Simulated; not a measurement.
## Quasiparticle gap of Si2As4W (MoSi2N4-type monolayer)

Wanted: the fundamental gap of Si2As4W (MoSi2N4-type monolayer) with a many-body correction, and what it costs.

Method: LDA, then G0W0 on it, plane waves, PAW.

This is a report of a sequence of runs, with most program output left out.

## 1. The starting structure

The cell holds 7 atoms: 1 W, 4 As and 2 Si. Its edges and angles: a = 3.797 Å, b = 3.797 Å, c = 45.900 Å, α = 90.0°, β = 90.0°, γ = 120.0°. Vacuum lies along c.

Coordinates:

```cif
data_structure
_symmetry_space_group_name_H-M 'P 1'
_symmetry_Int_Tables_number 1
_cell_length_a 3.7970
_cell_length_b 3.7970
_cell_length_c 45.9000
_cell_angle_alpha 90.000
_cell_angle_beta 90.000
_cell_angle_gamma 120.000
_cell_volume 573.11
loop_
_atom_site_label
_atom_site_type_symbol
_atom_site_fract_x
_atom_site_fract_y
_atom_site_fract_z
_atom_site_occupancy
W1 W 0.00000 0.00000 0.50000 1
As2 As 0.33333 0.66667 0.53908 1
As3 As 0.33333 0.66667 0.46092 1
Si4 Si 0.33333 0.66667 0.58864 1
Si5 Si 0.33333 0.66667 0.41136 1
As6 As 0.66667 0.33333 0.60187 1
As7 As 0.66667 0.33333 0.39813 1
```

The start is a generated structure, not a measured one. Spin-orbit coupling is left out unless a step names it. The Coulomb interaction is cut off across the vacuum.

## 2. Relaxation

A relaxation at this level of theory: leftover forces would pass straight into the levels.

This step: DFT, LDA, plane waves, PAW; PAW set soft_1.

input.yaml

```yaml
crystal:
  lattice:
    - [3.7970499, 0.0, 0.0]
    - [-1.89852495, 3.2883416728, 0.0]
    - [0.0, 0.0, 45.9]
  atoms:
    - { symbol: W, position: [0.0, 0.0, 0.5] }
    - { symbol: As, position: [0.3333333333, 0.6666666667, 0.5390766797] }
    - { symbol: As, position: [0.3333333333, 0.6666666667, 0.4609233203] }
    - { symbol: Si, position: [0.3333333333, 0.6666666667, 0.5886365926] }
    - { symbol: Si, position: [0.3333333333, 0.6666666667, 0.4113634074] }
    - { symbol: As, position: [0.6666666667, 0.3333333333, 0.6018682308] }
    - { symbol: As, position: [0.6666666667, 0.3333333333, 0.3981317692] }
  periodic: [true, true, false]
kpoints:
  mp_grid: { grid: [6, 6, 1] }
hamiltonian:
  xc: lda
  pseudopotentials: { kind: paw, paw: { folder: soft_1 }, xc_functional: pbe }
scf:
  occupations: { method: fermi_dirac, width: 0.02 }
relax:
  f_tol: 0.01
  max_steps: 100
  cell: {}
```

Started as:

```
dft run input.yaml --threads 4 --pin off --max-ram 17510MiB --backend cpu --events-out ev --progress --plain --runs-dir out
```

Elapsed: 38 s, on 4 threads of Arm Neoverse V1, shared host; peak memory 0.95 GiB.

Relaxation path:

```
step  energy less that of the first step (eV)  largest force component (eV/Å)  volume (Å³)
   1                                   0.0000                          4.4550       573.11
   2                                  -2.0693                          2.1943       562.56
   3                                  -3.3247                          0.9027       531.85
   4                                  -3.5783                          0.2022       502.86
   5                                  -3.5853                          0.0976       501.16
   6                                  -3.5862                          0.0174       501.15
   7                                  -3.5862                          0.0016       501.40
  8*                                  -3.5837                          0.0016       501.40
```

Relaxation steps marked * repeat the geometry before them on a plane-wave basis chosen anew for their cell, so energy and pressure can jump there.

The run keeps the 12 symmetry operations that it works with, so distortions that break them were not tested.

```csv
cell as run,before,after,change
a (Å),3.797,3.552,-6.5 %
b (Å),3.797,3.552,-6.5 %
```

The atoms that moved most (Å, along periodic axes as changes of fractional coordinates times the final cell, across vacuum about the mean position):

```csv
atom,dx,dy,dz,length
As2,0.000,0.000,-0.316,0.316
As3,0.000,0.000,0.316,0.316
Si4,0.000,0.000,-0.274,0.274
Si5,0.000,0.000,0.274,0.274
As7,0.000,0.000,-0.219,0.219
As6,0.000,0.000,0.219,0.219
```

## 3. Bands along the symmetry lines

The cheap functional maps the bands first; the places of the edges decide which points the dearer methods must see.

The cell differs from the one that the last finished run ended in (c 45.900 → 42.800 Å).

input.yaml

```yaml
crystal:
  lattice:
    - [3.5515699494, 0.0, 0.0]
    - [-1.7757849747, 3.0757497995, 0.0]
    - [0.0, 0.0, 42.8]
  atoms:
    - { symbol: W, position: [0.0, 0.0, 0.5] }
    - { symbol: As, position: [0.3333333333, 0.6666666667, 0.5345136757] }
    - { symbol: As, position: [0.3333333333, 0.6666666667, 0.4654863243] }
    - { symbol: Si, position: [0.3333333333, 0.6666666667, 0.5886517272] }
    - { symbol: Si, position: [0.3333333333, 0.6666666667, 0.4113482728] }
    - { symbol: As, position: [0.6666666667, 0.3333333333, 0.6143724848] }
    - { symbol: As, position: [0.6666666667, 0.3333333333, 0.3856275152] }
  periodic: [true, true, false]
kpoints:
  mp_grid: { grid: [6, 6, 1] }
  band_path:
    path:
      - [0, 0, 0]
      - [0.5, 0, 0]
      - [0.3333333333333, 0.3333333333333, 0]
      - [0, 0, 0]
    npoints: 10
hamiltonian:
  xc: lda
  pseudopotentials: { kind: paw, paw: { folder: soft_1 }, xc_functional: pbe }
scf:
  occupations: { method: fermi_dirac, width: 0.02 }
  n_extra_bands: 6
output:
  eigenvalues: true
  forces: true
  stress: true
  write_density: true
  write_potential: true
  elf: true
  volumetric_format: npy
```

Run time: 15 s. Hardware: 4 threads; peak memory 1 GiB; 59 s of CPU time.

This step gave:

| Property | Result |
| --- | --- |
| filled bands | 41 |
| gap | 0.5027 eV |
| valence top at | K |
| conduction bottom at | K |
| least direct gap | 0.5027 eV |
| cell height | 42.80 Å |
| thickness between outer atoms | 9.790 Å |
| ionisation potential (top face) | 4.877 eV |
| electron affinity (top face) | 4.375 eV |

The gap is direct, at (0.333, 0.333, 0.000).

Electronic bands along the path, in eV, zero at the top of the highest nominally filled band:

```csv
point,band 38,band 39,band 40,band 41,band 42,band 43,band 44,band 45
Γ,-0.83,-0.79,-0.79,-0.38,2.46,2.47,2.69,2.69
halfway,-1.79,-1.76,-1.43,-0.91,1.51,1.66,1.99,2.40
M,-2.44,-1.53,-1.17,-0.86,1.23,1.26,1.34,1.41
halfway,-2.53,-2.28,-1.61,-0.41,0.85,1.24,1.58,2.42
K,-2.29,-2.10,-2.03,0.00,0.50,1.06,1.95,2.17
halfway,-2.14,-1.97,-1.28,-0.96,1.58,1.81,2.26,2.78
Γ,-0.83,-0.79,-0.79,-0.38,2.46,2.47,2.69,2.69
```

ELF in the ca plane at fractional y = 0.667, with atoms of As and Si within 0.2 Å of it. It is the smooth field of the valence electrons, not physical close to the nuclei.

Values, 5 rows by 16 columns, each cell a mean:
```
0.00 0.00 0.00 0.00 0.01 0.19 0.63 0.59 0.50 0.13 0.20 0.26 0.20 0.26 0.20 0.13
0.00 0.00 0.00 0.00 0.01 0.11 0.46 0.59 0.66 0.32 0.43 0.49 0.23 0.49 0.43 0.32
0.00 0.00 0.00 0.00 0.00 0.01 0.08 0.39 0.52 0.70 0.51 0.48 0.33 0.48 0.51 0.70
0.00 0.00 0.00 0.00 0.00 0.01 0.04 0.30 0.41 0.75 0.43 0.36 0.31 0.36 0.43 0.75
0.00 0.00 0.00 0.00 0.00 0.05 0.28 0.55 0.70 0.50 0.55 0.60 0.28 0.60 0.55 0.50
```
Columns run along c (16.0 Å, from fractional 0.21 to 0.59 of the cell), rows up along a (3.6 Å). Atoms in or near the plane, at fractional coordinates: As at (0.53, 0.33), As at (0.47, 0.33), Si at (0.41, 0.33).

Valence density in the ca plane at fractional y = 0.667, with atoms of As and Si within 0.2 Å of it. It is the smooth field of the valence electrons, not physical close to the nuclei.

Ten steps, logarithmic in the rise over the least value, from '0' (0 e/Å³) to '9' (36 e/Å³), each cell a mean:
```
00000000000000000001111100000001111111000000
00000000000000000001111100000000111110000000
00000000000000000000111100000011111111100000
00000000000000000000111111011122111112211111
00000000000000000000011111112564211124642111
00000000000000000000011001224897211138973221
00000000000000000000011111123786211137862211
00000000000000000000011111111332111122321111
00000000000000000000111110000111111111110000
```
Columns run along c (16.0 Å, from fractional 0.21 to 0.59 of the cell), rows up along a (3.6 Å). Atoms in or near the plane, at fractional coordinates: As at (0.53, 0.33), As at (0.47, 0.33), Si at (0.41, 0.33).

## 4. G0W0 on the 6×6×1 mesh

Now the one-shot GW correction: screening in the RPA, then the self-energy of the levels asked for. This step takes PAW set soft_1 files.

This step: G0W0 on LDA, plane waves, PAW; PAW set soft_1.

input.yaml, the sections that differ from step 3:

```yaml
kpoints:
  mp_grid: { grid: [6, 6, 1] }
scf:
  occupations: { method: fixed }
  convergence: { dr2_threshold: 1.0e-10 }
gw:
  n_empty_bands: 556
  ecut_chi: 65.0
  qp_bands: [v2, c2]
  qp_kpoints: band_edges
  screening: { model: contour_deformation }
# crystal, hamiltonian: as in step 3
# output: removed
```

Elapsed: 16 min, on 4 threads; peak memory 7.2 GiB.

This step gave:

- bands summed: 597
- plane waves in the screening matrix: 579
- q-points in the mesh: 36
- G0W0 gap on the mesh: 0.6112 eV
- k of the valence top: 0.3333, 0.3333, 0
- k of the conduction bottom: 0.3333, 0.3333, 0
- starting gap on the mesh: 0.5027 eV
- Z at the valence top: 0.6708
- Z at the conduction bottom: 0.6671
- least direct G0W0 gap on the computed points: 0.6112 eV

The gap on the mesh goes from 0.50 eV to 0.61 eV, a correction of +0.11 eV. The program marks an edge row as in doubt. Between the two edge states, bare exchange in place of the xc potential would open the gap by 3.53 eV, and correlation takes back 3.42 eV.

Limits: finite bands, cutoff and mesh; coarse mesh for a sheet; no spin-orbit coupling. v1 is the top filled band, c1 the lowest empty one. The levels before and after the correction (eV, zero at the valence-band top of each column):

```
           conduction bottom  valence top
Kohn-Sham               0.50         0.00
     G0W0               0.61         0.00
```

```csv
,level,occupation,energy (eV)
Kohn-Sham,(0.333 0.333 0) v2,2,-2.029
Kohn-Sham,(0.333 0.333 0) v1,2,0.000
Kohn-Sham,(0.333 0.333 0) c1,0,0.503
Kohn-Sham,(0.333 0.333 0) c2,0,1.065
G0W0,(0.333 0.333 0) v2,2,-2.520
G0W0,(0.333 0.333 0) v1,2,0.000
G0W0,(0.333 0.333 0) c1,0,0.611
G0W0,(0.333 0.333 0) c2,0,1.192
```

The parts of the quasiparticle energy at the two band edges (eV; QP = start + Σx + Σc − Vxc):

| run | edge | start | Σx | Σc | Vxc | Z | QP |
| --- | --- | --- | --- | --- | --- | --- | --- |
| G0W0 | valence top | -4.88 | -18.28 | 0.08 | -18.55 | 0.67 | -4.53 |
| G0W0 | conduction bottom | -4.37 | -14.81 | -3.34 | -18.61 | 0.67 | -3.92 |

## 5. What spin-orbit coupling does to the gap

The many-body steps leave out spin-orbit coupling, so its effect is taken from a two-component run, with twice the bands.

This step: DFT, LDA with spin-orbit coupling, plane waves, PAW; PAW set soft_1.

Changes to input.yaml since step 4:

```diff
@@ -15,14 +15,22 @@
 kpoints:
-  mp_grid: { grid: [6, 6, 1] }
+  mp_grid: { grid: [9, 9, 1] }
+  band_path:
+    path:
+      - [0, 0, 0]
+      - [0.5, 0, 0]
+      - [0.3333333333333, 0.3333333333333, 0]
+      - [0, 0, 0]
+    npoints: 10
 hamiltonian:
   xc: lda
-  pseudopotentials: { kind: paw, paw: { folder: soft_1 }, xc_functional: pbe }
+  pseudopotentials: { kind: paw_fr, paw: { folder: soft_1 }, xc_functional: pbe }
 scf:
-  occupations: { method: fixed }
-  convergence: { dr2_threshold: 1.0e-10 }
-gw:
-  n_empty_bands: 556
-  ecut_chi: 65.0
-  qp_bands: [v2, c2]
-  qp_kpoints: band_edges
-  screening: { model: contour_deformation }
+  occupations: { method: fermi_dirac, width: 0.02 }
+  n_extra_bands: 12
+magnetization:
+  noncollinear: true
+  spin_orbit: true
+output:
+  eigenvalues: true
+  forces: true
+  stress: true
```

It took 3.3 min on 4 threads; peak memory 3.5 GiB; 13 min of CPU time.

Numbers from this step:

```yaml
filled_bands: 82
gap: 0.2303 eV
valence_top_at: K
conduction_bottom_at: K
least_direct_gap: 0.2303 eV
cell_height: 42.80 Å
thickness_between_outer_atoms: 9.790 Å
ionisation_potential_top_face: 4.632 eV
electron_affinity_top_face: 4.402 eV
```

The gap stands −0.27 eV against LDA.

With spin-orbit coupling the LDA gap goes from 0.503 eV to 0.230 eV, a change of −0.272 eV, read at the same corners and edge points and on the mesh. Added to the G0W0 gap, 0.611 eV, it gives 0.339 eV.

## 6. Summary of results

| Quantity | Value |
| --- | --- |
| LDA gap | 0.50 eV, direct |
| G0W0 gap on the mesh | 0.61 eV, from k = (0.333, 0.333, 0.000) to k = (0.333, 0.333, 0.000) |
| with the spin-orbit change | 0.34 eV |
| GW settings | 6×6×1 mesh, 556 empty bands, screening to 65 eV, PAW set soft_1 files |
| known limits | not at the basis limit; coarse mesh for a sheet |

The correction moves the gap on the mesh from 0.50 eV to 0.61 eV (+0.11 eV): the valence edge shifts by +0.35 eV and the conduction edge by +0.46 eV on the run's own scale; in a sheet such absolute shifts are far from their band limit. Z is 0.67 and 0.67 at the edges. The GW step took 16 min, about 63 times the 15 s of the LDA step. Bands and cutoff are finite, so the gap is not at the basis limit. The miss can reach some tenths of an eV and take either sign; the mesh is an error of its own. The mesh in the plane is coarse for a sheet; gap and any exciton binding can still move on denser ones. The program marks a band-edge row as in doubt, so the gap is less sure than its digits.

[Paths, hosts, dates, memory and timing lines, banners, echoed tables and standing remarks are left out of the program output.]

[Logs are printed without paths, hosts, clocks, repeated set-up lines and the standing remarks that a program may print on its own settings, such as how far it seeks lower states.]

[Runs of the session that timed out or met a known fault of the program may be left out.]

[Cells called generated may have been cut or substituted from an entry of the Crystallography Open Database or the Materials Project.]

[Hosts, paths, dates, database ids (printed as entryN), source tags and the programs' standing remarks are cut or masked in the printed files.]
